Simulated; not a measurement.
**WO2 monolayer (2H): modes against biaxial strain in the plane of the sheet**

Aim: how do the optical modes of WO2 monolayer (2H) shift and split under this strain?

Calculated with an electronic-structure code; DFT LDA, scalar-relativistic, plane waves, PAW; PAW set soft_1.

### Step 1. Set-up

The cell holds 3 atoms: 1 W and 2 O. Its edges and angles: a = 2.820 Å, b = 2.820 Å, c = 28.700 Å, α = 90.0°, β = 90.0°, γ = 120.0°. Vacuum lies along c. The height across the vacuum is the one that the program set for its solve, not the one typed.

### Step 2. Bringing the structure to rest

The cell and atoms are relaxed, since residual forces and stress would shift the frequencies. The program lengthens the typed cell of 20.0 Å along the normal to 28.7 Å, as its cut-off of the electrostatics needs, and moves no atom.

input.yaml reads:

```yaml
crystal:
  lattice:
    - [2.82, 0.0, 0.0]
    - [-1.41, 2.44219, 0.0]
    - [0.0, 0.0, 20.0]
  atoms:
    - { symbol: W, position: [0.333333, 0.666667, 0.5] }
    - { symbol: O, position: [0.666667, 0.333333, 0.56125] }
    - { symbol: O, position: [0.666667, 0.333333, 0.43875] }
  periodic: [true, true, false]
kpoints:
  mp_grid: { grid: [12, 12, 1] }
hamiltonian:
  xc: lda
  pseudopotentials: { kind: paw, paw: { folder: soft_1 }, xc_functional: pbe }
scf:
  occupations: { method: gaussian, width: 0.02 }
output:
  forces: true
  stress: true
  eigenvalues: true
relax:
  adjacent_minimum: "off"
  f_tol: 0.005
  max_steps: 80
  cell: { stress_2d_tol: 0.02 }
```

Run with:

```
$ dft run input.yaml --threads 4 --pin off --max-ram 16384MiB --backend cpu --events-out ev --progress --plain --runs-dir out
```

Numbers of over 12 decimals in the logs are rounded to 6 here.

Log:

```text
Warning: crystal.periodic: the lattice vector that does not repeat stood 0.000° off the slab's normal, 20.000 Å along it as the deck builds it. The run solves the slab on a vector along the normal, 28.700 Å long, with every atom where it was (on the deck's vector they left 17.55 Å outside them, and the widest stretch free of ions among them is 1.23 Å). A fractional position that the run reports is one of the run's ce [...]
Warning: the atoms were moved onto the symmetric positions of the space group found under crystal.symmetry.tolerance 1.0e-5 (fractional; no operation is sought that the atoms, as they stand in a round, miss by more than twice it, and no atom is moved by as much as it), and the run uses the moved positions. Before a round's move an operation carried an atom to 3.76e-6 Å from where it should land, the largest such dist [...]
crystal.periodic: the lattice vector that does not repeat stood 0.000° off the slab's normal, 20.000 Å along it as the deck builds it. The run solves the slab on a vector along the normal, 28.700 Å long, with every atom where it was (on the deck's vector they left 17.55 Å outside them, and the widest stretch free of ions among them is 1.23 Å). A fractional position that the run reports is one of the run's cell, which [...]
Engine: dft, aarch64-unknown-linux-gnu
Pseudopotentials: kind: paw
Pseudopotential: W, paw, valence charge 14, recommended cutoff 420 eV (normal), soft_1/W.paw
Pseudopotential: O, paw, valence charge 6, recommended cutoff 420 eV (normal), soft_1/O.paw
Functional definition: SPW92
  exchange = slater_x
  correlation = pw_c
Crystal: 3 atoms, lattice volume = 197.656 Å³
Basis set: ecut = 420 eV, 3899 PW (Γ)
Bands: 17, of which v1, the nominal top of the filled ones, is band 13 counted from 1 (12 counted from 0)
Symmetry: 12 space group operations
Space group: P-6m2 (ITA 187), of the structure as read, at distance tolerance 5.8e-5 Å
k-points: 19 of 144 (time reversal used)
Non-local potential: W, projectors of the file, l = 0: 3, l = 1: 2, l = 2: 2, l = 3: 1
Non-local potential: O, projectors of the file, l = 0: 2, l = 1: 2, l = 2: 1
PAW form: soft (Blöchl's): semilocal exchange-correlation on the pseudo side does not see the compensation charge
PAW frozen core: W, regenerated for the run's functional, and the local potential with it (the file was generated under x = pbe(κ = 0.804, μ = 0.219515), c = pbe(β = 0.066725))
PAW frozen core: O, regenerated for the run's functional, and the local potential with it (the file was generated under x = pbe(κ = 0.804, μ = 0.219515), c = pbe(β = 0.066725))
PAW one-centre angular grid: W, 590 points (default); XC on 64 Gauss nodes
PAW one-centre angular grid: O, 110 points (default); XC on 64 Gauss nodes
Initial density: superposition of atomic densities (neutral atoms: chi_scale 0, normalization atom)
Initial wavefunctions: pseudopotential atomic-orbital guess
Functional: x = slater, c = lda
SCF iter   1: F=—  HF=-11244.349523 eV  |F-HF|=—  |Δ(HF+E_count)|=         —  Δρ=6.64e-2  dr2=9.37e0  ethr=3.10e-3  ⟨swp⟩=14.5  Hψ=2958  notcnv=0
preconditioner: auto → none  [insulator: Δε(μ)=1.886 eV  Ē_g=13.352 eV  σ=0.020 eV  W_gap=1.00  n_scr=16 (ndim 8)  ℏωp=11.2 eV  f_vac=0.800  D(μ)=0.00/eV (n_scr^D=0)  ε∞_Penn≈1.7]
SCF iter   2: F=—  HF=-11244.727820 eV  |F-HF|=—  |Δ(HF+E_count)|=   3.78e-1  Δρ=8.07e-2  dr2=1.45e1  ethr=3.10e-3  ⟨swp⟩=6.6  Hψ=1514  notcnv=0
preconditioner: auto → LDOS  [insulator: Δε(μ)=0.209 eV  Ē_g=10.711 eV  σ=0.020 eV  W_gap=0.57  n_scr=16 (ndim 8)  ℏωp=11.2 eV  f_vac=0.807  D(μ)=0.99/eV (n_scr^D=8)  ε∞_Penn≈2.1  β→1.0]
SCF iter   3: F=—  HF=-11242.161864 eV  |F-HF|=—  |Δ(HF+E_count)|=    2.57e0  Δρ=1.21e-2  dr2=9.84e-2  ethr=3.10e-3  ⟨swp⟩=5.3  Hψ=1212  notcnv=0
SCF iter   4: F=—  HF=-11242.146965 eV  |F-HF|=—  |Δ(HF+E_count)|=   1.49e-2  Δρ=2.09e-3  dr2=2.11e-2  ethr=3.78e-4  ⟨swp⟩=3.6  Hψ=1010  notcnv=0
SCF iter   5: F=—  HF=-11242.142157 eV  |F-HF|=—  |Δ(HF+E_count)|=   4.81e-3  Δρ=1.09e-3  dr2=4.02e-3  ethr=8.10e-5  ⟨swp⟩=3.1  Hψ=728  notcnv=0
SCF iter   6: F=—  HF=-11242.141326 eV  |F-HF|=—  |Δ(HF+E_count)|=   8.31e-4  Δρ=2.78e-4  dr2=1.91e-4  ethr=1.55e-5  ⟨swp⟩=3.8  Hψ=840  notcnv=0
SCF iter   7: F=—  HF=-11242.141293 eV  |F-HF|=—  |Δ(HF+E_count)|=   3.31e-5  Δρ=5.32e-5  dr2=8.08e-6  ethr=7.34e-7  ⟨swp⟩=4.1  Hψ=755  notcnv=0
SCF iter   8: F=—  HF=-11242.141389 eV  |F-HF|=—  |Δ(HF+E_count)|=   9.55e-5  Δρ=1.16e-5  dr2=3.77e-7  ethr=3.11e-8  ⟨swp⟩=3.1  Hψ=648  notcnv=0
SCF iter   9: F=-11242.141389 eV  HF=-11242.141389 eV  |F-HF|=2.02e-8  |Δ(HF+E_count)|=   8.66e-8  Δρ=2.72e-6  dr2=2.52e-8  ethr=3.85e-10  ⟨swp⟩=12.7  Hψ=2293  notcnv=0
SCF 1 converged in 9 iterations: F = -11242.141389 eV  dr2 = 2.52e-8
  greatest PAW one-centre occupation: 0.999 electrons in one spin orbital (limit 2), on the W atom at site 0 (counted from 0), in its partial waves of l = 0
relax step   1: F+E_penalty+E_count = -11242.14138851 eV  Δ(F+E_penalty+E_count) = +0.000e0 eV  max|allowed force component| = 5.017e-1 eV/Å  Δτ_max = 0.0000 Å  P = -4.461 N/m  Ω = 197.656 Å³  fix = [c, alpha, beta]  reactions: c -0.000 N/m  (9 SCF iters, dr2 threshold 1.00e-7 eV, accepted)
Crystal: 3 atoms, lattice volume = 192.655 Å³
Basis set: ecut = 420 eV, 3815 PW (Γ)
Initial density: handed on by an earlier stage of this run
Initial wavefunctions: those handed on with the density
iter 1 solved again at ethr=1.25e-5 eV; its pass at ethr=3.10e-3 eV (dr2=3.25e-3 eV) is discarded
SCF iter   1: F=—  HF=-11242.167295 eV  |F-HF|=—  |Δ(HF+E_count)|=         —  Δρ=1.94e-3  dr2=6.01e-3  ethr=1.25e-5  ⟨swp⟩=5.4  Hψ=3315  notcnv=0
eigensolver tolerance schedule calibrated: the retry pair's looser diagonalisation under-reported the residual by θ = 0.46 (0.19/decade); ethr = c·dr2/N_el runs at the constant in force after the calibration composes with the one it found (an armed cap, an earlier calibration), c = 2.7e-2
preconditioner: auto → none  [insulator: Δε(μ)=1.546 eV  Ē_g=12.098 eV  σ=0.020 eV  W_gap=1.00  n_scr=16 (ndim 8)  ℏωp=11.4 eV  f_vac=0.811  D(μ)=0.00/eV (n_scr^D=0)  ε∞_Penn≈1.9]
SCF iter   2: F=—  HF=-11242.165509 eV  |F-HF|=—  |Δ(HF+E_count)|=   1.79e-3  Δρ=8.40e-4  dr2=1.23e-3  ethr=6.28e-6  ⟨swp⟩=4.2  Hψ=880  notcnv=0
SCF iter   3: F=—  HF=-11242.165413 eV  |F-HF|=—  |Δ(HF+E_count)|=   9.55e-5  Δρ=5.57e-4  dr2=6.77e-4  ethr=1.29e-6  ⟨swp⟩=4.2  Hψ=1007  notcnv=0
SCF iter   4: F=—  HF=-11242.165403 eV  |F-HF|=—  |Δ(HF+E_count)|=   1.08e-5  Δρ=2.34e-4  dr2=9.70e-5  ethr=7.07e-7  ⟨swp⟩=2.9  Hψ=570  notcnv=0
SCF iter   5: F=—  HF=-11242.165392 eV  |F-HF|=—  |Δ(HF+E_count)|=   1.05e-5  Δρ=5.51e-5  dr2=4.96e-6  ethr=1.01e-7  ⟨swp⟩=3.7  Hψ=759  notcnv=0
SCF iter   6: F=-11242.165392 eV  HF=-11242.165392 eV  |F-HF|=3.55e-8  |Δ(HF+E_count)|=   3.43e-7  Δρ=9.33e-6  dr2=8.81e-8  ethr=3.13e-10  ⟨swp⟩=10.1  Hψ=2601  notcnv=0
the search or the solves at the SCF's close seem to have found levels that the self-consistency loop had missed (the run counts 1). By its estimate they hold under 1e-12 electrons; where the run keeps them, the occupations were computed again with them
SCF 2 converged in 6 iterations: F = -11242.165392 eV  dr2 = 8.81e-8
relax step   2: F+E_penalty+E_count = -11242.16539181 eV  Δ(F+E_penalty+E_count) = -2.400e-2 eV  max|allowed force component| = 1.478e-1 eV/Å  Δτ_max = 0.0016 Å  P = +0.992 N/m  Ω = 192.655 Å³  energy of the carried Pulay correction = +3.357e-3 eV  fix = [c, alpha, beta]  reactions: c +0.000 N/m  (6 SCF iters, dr2 threshold 3.00e-7 eV, accepted)
Crystal: 3 atoms, lattice volume = 194.058 Å³
Basis set: ecut = 420 eV, 3839 PW (Γ)
iter 1 solved again at ethr=1.27e-6 eV; its pass at ethr=3.10e-3 eV (dr2=3.29e-4 eV) is discarded
SCF iter   1: F=—  HF=-11242.166814 eV  |F-HF|=—  |Δ(HF+E_count)|=         —  Δρ=6.65e-4  dr2=3.65e-4  ethr=1.27e-6  ⟨swp⟩=5.4  Hψ=3066  notcnv=0
preconditioner: auto → none  [insulator: Δε(μ)=1.376 eV  Ē_g=12.091 eV  σ=0.020 eV  W_gap=1.00  n_scr=16 (ndim 8)  ℏωp=11.3 eV  f_vac=0.812  D(μ)=0.00/eV (n_scr^D=0)  ε∞_Penn≈1.9]
SCF iter   2: F=—  HF=-11242.166717 eV  |F-HF|=—  |Δ(HF+E_count)|=   9.69e-5  Δρ=2.78e-4  dr2=9.37e-5  ethr=1.27e-6  ⟨swp⟩=2.4  Hψ=547  notcnv=0
SCF iter   3: F=—  HF=-11242.166815 eV  |F-HF|=—  |Δ(HF+E_count)|=   9.78e-5  Δρ=2.41e-4  dr2=9.89e-5  ethr=3.60e-7  ⟨swp⟩=3.4  Hψ=693  notcnv=0
SCF iter   4: F=—  HF=-11242.166795 eV  |F-HF|=—  |Δ(HF+E_count)|=   1.99e-5  Δρ=5.78e-5  dr2=2.30e-6  ethr=3.60e-7  ⟨swp⟩=2.7  Hψ=515  notcnv=0
SCF iter   5: F=-11242.166795 eV  HF=-11242.166796 eV  |F-HF|=9.16e-8  |Δ(HF+E_count)|=   3.94e-7  Δρ=1.56e-5  dr2=1.93e-7  ethr=1.15e-9  ⟨swp⟩=9.2  Hψ=2550  notcnv=0
SCF 3 converged in 5 iterations: F = -11242.166795 eV  dr2 = 1.93e-7
relax step   3: F+E_penalty+E_count = -11242.16679548 eV  Δ(F+E_penalty+E_count) = -1.404e-3 eV  max|allowed force component| = 4.941e-2 eV/Å  Δτ_max = 0.0092 Å  P = -0.045 N/m  Ω = 194.058 Å³  energy of the carried Pulay correction = +2.406e-3 eV  fix = [c, alpha, beta]  reactions: c -0.000 N/m  (5 SCF iters, dr2 threshold 3.00e-7 eV, accepted)
[...]
relax step   4: F+E_penalty+E_count = -11242.16698480 eV  Δ(F+E_penalty+E_count) = -1.893e-4 eV  max|allowed force component| = 1.276e-3 eV/Å  Δτ_max = 0.0019 Å  P = -0.005 N/m  Ω = 193.922 Å³  energy of the carried Pulay correction = +2.498e-3 eV  fix = [c, alpha, beta]  reactions: c -0.000 N/m  (5 SCF iters, dr2 threshold 1.53e-7 eV, accepted)
[...]
relax step   5: F+E_penalty+E_count = -11242.16478172 eV  Δ(F+E_penalty+E_count) = +2.203e-3 eV  max|allowed force component| = 1.995e-3 eV/Å  Δτ_max = 0.0000 Å  P = -0.073 N/m  Ω = 193.922 Å³  fix = [c, alpha, beta]  reactions: c -0.000 N/m  stress off target by 7.30e-2 N/m on what of the cell is left free  SCF on the basis re-selected at this cell (its energy is not comparable with the rows above)  (7 SCF iters)
[...]
relax step   6: F+E_penalty+E_count = -11242.16483368 eV  Δ(F+E_penalty+E_count) = -5.196e-5 eV  max|allowed force component| = 1.043e-3 eV/Å  Δτ_max = 0.0000 Å  P = +0.002 N/m  Ω = 193.852 Å³  energy of the carried Pulay correction = +4.662e-5 eV  fix = [c, alpha, beta]  reactions: c +0.000 N/m  (5 SCF iters, dr2 threshold 8.59e-9 eV, accepted)
iter 1 solved again at ethr=1.64e-7 eV; its pass at ethr=3.10e-3 eV (dr2=4.27e-5 eV) is discarded
SCF iter   1: F=—  HF=-11242.164698 eV  |F-HF|=—  |Δ(HF+E_count)|=         —  Δρ=1.40e-6  dr2=1.70e-9  ethr=1.64e-7  ⟨swp⟩=7.2  Hψ=5095  notcnv=0
eigensolver tolerance schedule: the retry pair's looser diagonalisation over-reported the residual by 25167.32 of it (diagonalisation noise at an unbounded share of the residual, at the tolerance the schedule requests for it); recorded, not acted on — ethr = c·dr2/N_el stays at c = 1.0e-1
SCF iter   2: F=—  HF=-11242.164799 eV  |F-HF|=—  |Δ(HF+E_count)|=   1.01e-4  Δρ=9.08e-7  dr2=2.03e-9  ethr=6.52e-12  ⟨swp⟩=7.1  Hψ=1486  notcnv=0
SCF iter   3: F=—  HF=-11242.164799 eV  |F-HF|=—  |Δ(HF+E_count)|=  4.91e-10  Δρ=6.10e-7  dr2=3.83e-10  ethr=6.52e-12  ⟨swp⟩=2.6  Hψ=478  notcnv=0
SCF iter   4: F=—  HF=-11242.164799 eV  |F-HF|=—  |Δ(HF+E_count)|=  3.82e-11  Δρ=5.24e-7  dr2=5.27e-10  ethr=1.47e-12  ⟨swp⟩=3.8  Hψ=741  notcnv=0
SCF iter   5: F=—  HF=-11242.164799 eV  |F-HF|=—  |Δ(HF+E_count)|=  8.91e-11  Δρ=7.92e-8  dr2=2.32e-11  ethr=1.47e-12  ⟨swp⟩=3.2  Hψ=640  notcnv=0
SCF iter   6: F=-11242.164799 eV  HF=-11242.164799 eV  |F-HF|=2.36e-11  |Δ(HF+E_count)|=  3.27e-11  Δρ=2.20e-8  dr2=1.03e-12  ethr=1.00e-12  ⟨swp⟩=12.0  Hψ=2700  notcnv=0
SCF 7 converged in 6 iterations: F = -11242.164799 eV  dr2 = 1.03e-12
relax step   7: F+E_penalty+E_count = -11242.16479856 eV  Δ(F+E_penalty+E_count) = +3.512e-5 eV  max|allowed force component| = 1.038e-3 eV/Å  Δτ_max = 0.0000 Å  P = +0.001 N/m  Ω = 193.852 Å³  fix = [c, alpha, beta]  reactions: c +0.000 N/m  stress off target by 1.26e-3 N/m on what of the cell is left free  SCF on the basis re-selected at this cell (its energy is not comparable with the rows above)  (6 SCF iters)
basis re-selected at this cell: Δ(F+E_penalty+E_count) = +3.512e-5 eV, ΔP = -0.001 N/m vs the last step (what re-selecting the basis moved, of the pressure what is left beyond the Pulay correction that the steps carried, after the strain that the cell walked since its last selection, with what the two solves' SCF thresholds leave and, on support functions, any second-order correction that the steps lacked; it is no m [...]
SCF converged after 6 iterations
Free energy (F): -11242.164799 eV
Harris-Foulkes:  -11242.164799 eV  (|F-HF|=2.36e-11)
Internal energy: -11242.164799 eV  (E = F + TS)
E sigma→0 (E₀):  -11242.164799 eV
Fermi energy:    -5.847824 eV
--- Per-component energies (eV) ---
  E_band       = -712.295253
  E_kinetic    = 758.307195
  E_local      = -56351.844318  (includes V_loc(G=0)·N_el)
  E_nonlocal   = 88.619267
  E_hartree    = 27729.923512
  E_xc         = -406.497064
  E_vxc        = -412.265442  (∫ρ·V_xc dr)
  E_paw        = -8627.172891  (= ΣΔE_a)
  E_vpaw       = -254.960835  (= ΣTr[D̂ρ^β])
  E_aug_tail   = 0.001754  (compensation charges beyond the density's cutoff)
  E_ewald      = 25566.020654
  E_core_change = 0.477092  (= ΣΔE_core)
  E_smearing   = -0.000000  (= −TS)
  E_closure    = 0.000000  (closes the sum)
  Σ components = -11242.164799   (vs F -11242.164799, Δ=0.00e0)
--- Forces (eV/Å), atoms counted from 1 ---
  atom   1  W      0.00000000    -0.00000000     0.00000000
  atom   2  O      0.00000000     0.00000000     0.00103819
  atom   3  O      0.00000000     0.00000000    -0.00103819
  max |Σ_I F_I| component: 3.98e-16 eV/Å
--- 2D stress c σ (N/m, compression-positive) ---
        0.001258      -0.000000       0.000000
        0.000000       0.001258       0.000000
        0.000000       0.000000       0.000000
  P = ½ c Tr σ = 0.0013 N/m
--- Band table (eV; the first three rows and the last of 19) ---
  k-point 0: bands = [... 9 lower, -11.2804, -11.2804, -10.2749, -6.5520, -4.5578, -4.5578, -3.5560, -3.5560]
  k-point 1: bands = [... 9 lower, -11.5738, -11.4255, -10.0853, -6.7963, -4.5260, -4.4240, -3.6819, -3.3538]
  k-point 2: bands = [... 9 lower, -12.0896, -11.7892, -9.9083, -7.4768, -4.3973, -4.0623, -3.7765, -2.8385]
  k-point 18: bands = [... 9 lower, -12.5031, -11.1508, -10.5758, -8.2520, -5.1435, -1.8732, -1.7377, -1.2631]
--- Relaxed structure (5 steps of the walk, 5 accepted, 2 SCFs on fresh bases) ---
  F+E_penalty+E_count = -11242.16479856 eV   max|allowed force component| = 1.038e-3 eV/Å   (the final SCF, on the basis selected at the relaxed cell)
  cell:  # Å, volume = 193.8523 Å³
    - [2.792732, 0.0, 0.0]
    - [-1.396366, 2.418577, 0.0]
    - [0.0, 0.0, 28.700000]
  atoms:
    - { symbol: W, position: [0.333333, 0.666667, 0.348432] }
    - { symbol: O, position: [0.666667, 0.333333, 0.390803] }
    - { symbol: O, position: [0.666667, 0.333333, 0.306061] }
```

Run time: 13 s. Hardware: 4 threads of Arm Neoverse V2, shared host; peak memory 0.44 GiB; 48 s of CPU time.

The steps of the relaxation:

```tsv
step	energy less that of the first step (eV)	largest force component (eV/Å)	volume (Å³)
1	0.0000	0.5017	197.66
2	-0.0240	0.1478	192.66
3	-0.0254	0.0494	194.06
4	-0.0256	0.0013	193.92
5*	-0.0234	0.0020	193.92
6	-0.0234	0.0010	193.85
7*	-0.0234	0.0010	193.85
```

Relaxation steps marked * repeat the geometry before them on a plane-wave basis chosen anew for their cell, so energy and pressure can jump there.

The run keeps the 12 symmetry operations that it works with, so distortions that break them were not tested.

```tsv
cell as run	before	after	change
a (Å)	2.820	2.793	-1.0 %
b (Å)	2.820	2.793	-1.0 %
```

Final coordinates:

```xyz
3
Lattice="2.7927 0.0000 0.0000 -1.3964 2.4186 0.0000 0.0000 0.0000 28.7000" Properties=species:S:1:pos:R:3
W     0.0000    1.6124   10.0000
O     1.3964    0.8062   11.2160
O     1.3964    0.8062    8.7840
```

Numbers from this step:

```yaml
gap_on_the_k_mesh: 1.409 eV
area_per_atom: 2.251 Å²
```

The relaxation ends with a largest force component of 0.0010 eV/Å.

### Step 3. Tight relaxation

Phonons need small forces and stress, so the relaxation is finished with tight tolerances on 12×12×1 k points.

input.yaml, the sections that differ from step 2:

```yaml
crystal:
  lattice:
    - [2.7927317448, 0.0, 0.0]
    - [-1.3963658724, 2.418576637, 0.0]
    - [0.0, 0.0, 28.7]
  atoms:
    - { symbol: W, position: [0.3333333333, 0.6666666667, 0.3484320557] }
    - { symbol: O, position: [0.6666666667, 0.3333333333, 0.3908030299] }
    - { symbol: O, position: [0.6666666667, 0.3333333333, 0.3060610816] }
  periodic: [true, true, false]
scf:
  occupations: { method: fixed }
relax:
  adjacent_minimum: "off"
  f_tol: 0.001
  max_steps: 60
  cell: { stress_2d_tol: 0.002 }
# kpoints, hamiltonian, output: as in step 2
```

Log:

```text
[...]
Crystal: 3 atoms, lattice volume = 193.852 Å³
Basis set: ecut = 420 eV, 3827 PW (Γ)
Bands: 17, of which v1, the nominal top of the filled ones, is band 13 counted from 1 (12 counted from 0)
Symmetry: 12 space group operations
[...]
k-points: 19 of 144 (time reversal used)
[...]
--- Relaxed structure (3 steps of the walk, 3 accepted, 1 SCFs on fresh bases) ---
[...]
cell:  # Å, volume = 193.8515 Å³
    - [2.792726, 0, 0]
    - [-1.396363, 2.418572, 0]
    - [0, 0, 28.7]
  atoms:
    - { symbol: W, position: [0.333333, 0.666667, 0.348432] }
    - { symbol: O, position: [0.666667, 0.333333, 0.390804] }
    - { symbol: O, position: [0.666667, 0.333333, 0.306060] }
[key lines of the parts left out:]
SCF converged after 10 iterations
Free energy (F): -11242.164799 eV
Fermi energy:    -6.552318 eV
P = ½ c Tr σ = 0.0001 N/m
```

Wall time 7.7 s (4 threads); peak memory 0.43 GiB; 29 s of CPU time.

Little changed from the start: no atom moved by 0.005 Å and no cell edge by 0.1 %.

The largest force component left is 0.0032 meV/Å, within the tolerances set.

(Continued in part 2 of 2.)

[Logs are printed without paths, hosts, clocks, repeated set-up lines and the standing remarks that a program may print on its own settings, such as how far it seeks lower states.]

[Hosts, paths, dates, database ids (printed as entryN), source tags and the programs' standing remarks are cut or masked in the printed files.]
